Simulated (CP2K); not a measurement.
Two runs for the C K edge of fluoroform. Run A: CP2K XAS_TDP, all-electron GAPW, PBEh(45%), aug-cc-pVTZ, TDA, no relativity. Run B differs in one setting.

First lines with a strength over 0.0015. A:

```
                    atom  energy (eV)  states  strength, one atom
C2 (bonded to 3 F and H)       289.75       1              0.0828
                               289.78       1              0.0828
                               290.16       1              0.0439
                               291.82       1              0.0051
                               292.57       1              0.0272
```

B:

```
                    atom  energy (eV)  states  strength, one atom
C2 (bonded to 3 F and H)       296.19       1              0.0810
                               296.22       1              0.0810
                               296.59       1              0.0429
                               298.26       1              0.0050
                               299.00       1              0.0266
```

Q: Which was it: the functional, scalar relativity switched on, GW2X switched on, the basis?

GW2X switched on. GW2X shifts an atom's lines together and keeps their spacings. Against PBEh(45%) in aug-cc-pVTZ, the leading line moves by +6.44 eV, to 296.19 eV.

Wall times of the underlying runs (CP2K, core-level spectrum, PBEh(45%), all-electron, CHF3, 5 atoms, basis aug-cc-pVTZ): 2 runs, 21 to 42 s each, on 2 threads of Arm Neoverse V2, shared host.

[Banner, clock and machine lines of the logs are left out without a mark of their own.]

[Logs are printed without paths, hosts, clocks, repeated set-up lines and the standing remarks that a program may print on its own settings, such as how far it seeks lower states.]

[Hosts, paths, dates, database ids (printed as entryN), source tags and the programs' standing remarks are cut or masked in the printed files.]
